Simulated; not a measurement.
Computed results, one entry a study.

**How W(100) screens a field**

The cell holds 5 atoms: 5 W. Its edges and angles: a = 3.160 Å, b = 3.160 Å, c = 24.320 Å, α = 90.0°, β = 90.0°, γ = 90.0°. Vacuum lies along c.

```
W
1.0
     3.16000    0.00000    0.00000
     0.00000    3.16000    0.00000
     0.00000    0.00000   24.32000
W
5
Direct
  0.00000 0.00000 0.37007
  0.50000 0.50000 0.43503
  0.00000 0.00000 0.50000
  0.50000 0.50000 0.56497
  0.00000 0.00000 0.62993
```

| Item | Value |
| --- | --- |
| method | plane-wave DFT, PBE, built-in PAW (and 1 further level or step) |
| program | unnamed code |
| settings of one run | cutoff 420 eV, 16×16×1 k-mesh, smearing width 0.1 eV, metal W, face 100, 5 layers |
| cost | 10 runs, 9.4 min in all on 2 threads of Arm Neoverse N1, shared host (the runs of this entry) |
| notes | The program’s warnings: xc potential rough in thin density. The atoms are held at bulk positions with the tabulated experimental lattice constant. |
| work function | 4.23 eV |
| image plane, upper face | 2.08 Å |
| induced electrons on the upper face over ε₀E | -1.01 |
| equivalent conductor thickness p/(ε₀AE) | 10.6 Å |

The induced charge has its centre 2.08 Å outside the outermost atoms; this is the plane from which a capacitor's gap or an image potential counts. The equivalent conductor thickness exceeds the distance between the outer atoms by 4.24 Å, about the sum of the two image-plane distances.

[Logs are printed without paths, hosts, clocks, repeated set-up lines and the standing remarks that a program may print on its own settings, such as how far it seeks lower states.]

[Hosts, paths, dates, database ids (printed as entryN), source tags and the programs' standing remarks are cut or masked in the printed files.]

[Maps of the electrostatic potential energy from the program leave out the sawtooth potential of an applied field or a dipole correction, so their vacuum need not be flat; planar profiles and work functions include it.]
